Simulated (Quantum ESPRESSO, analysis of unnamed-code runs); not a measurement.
Computed results, one entry a study. Some values are withheld and marked by numbers in brackets.

### Si (Fd-3m):O_i (0), modes by finite differences (Quantum ESPRESSO)

The cell holds 33 atoms: 32 Si and 1 O. Its edges and angles: a = 9.354 Å, b = 9.354 Å, c = 9.354 Å, α = 109.5°, β = 109.5°, γ = 109.5°. It derives from Si. Nearest the centre at fractional (0.375, 0.375, 0.625): O33 at 0.53 Å, Si27 at 1.56 Å, Si6 at 1.57 Å, Si15 at 2.92 Å, Si21 at 2.92 Å, Si12 at 3.07 Å, Si18 at 3.09 Å, Si22 at 3.12 Å.

```yaml
method: Quantum ESPRESSO plane-wave DFT, LDA, GBRV 1.5 LDA potentials; relaxation of all atoms of a defect supercell at fixed charge in a uniform background (and 2 further levels or steps)
program: Quantum ESPRESSO 7.5 and analysis of the unnamed code runs 0.2.0
settings_of_one_run: cutoff 612.256 eV, 75 bands, potential files Si: si_lda_v1.uspp.F.UPF, O: o_lda_v1.2.uspp.F.UPF, valence Si: 4.0, O: 6.0 e, potential kinds Si: us, O: us, LDA form PZ81
cost: 31 runs, 28 min in all on 4 MPI ranks of Arm Neoverse N1, shared host (the runs of this entry)
notes: The program’s warnings: negative rho. Limits: harmonic modes at zero temperature, one cell at the zone centre, and LDA’s own bond lengths, which move frequencies by a few per cent; hydrogen in a bridge or a short hydrogen bond is strongly anharmonic, and modes on the outer displaced atoms depend on the cut.
atoms_displaced: 5
highest_modes: [1]
highest_mode_lies_on: O33, share 0.79
```

**Question.** What are the withheld values?

[1] highest modes (O_i (bond centre)): 1004, 591, 460, 458 cm⁻¹. The highest mode lies at 1004 cm⁻¹, with a share of 0.79 on O33.

[Logs are printed without paths, hosts, clocks, repeated set-up lines and the standing remarks that a program may print on its own settings, such as how far it seeks lower states.]

[Hosts, paths, dates, database ids (printed as entryN), source tags and the programs' standing remarks are cut or masked in the printed files.]
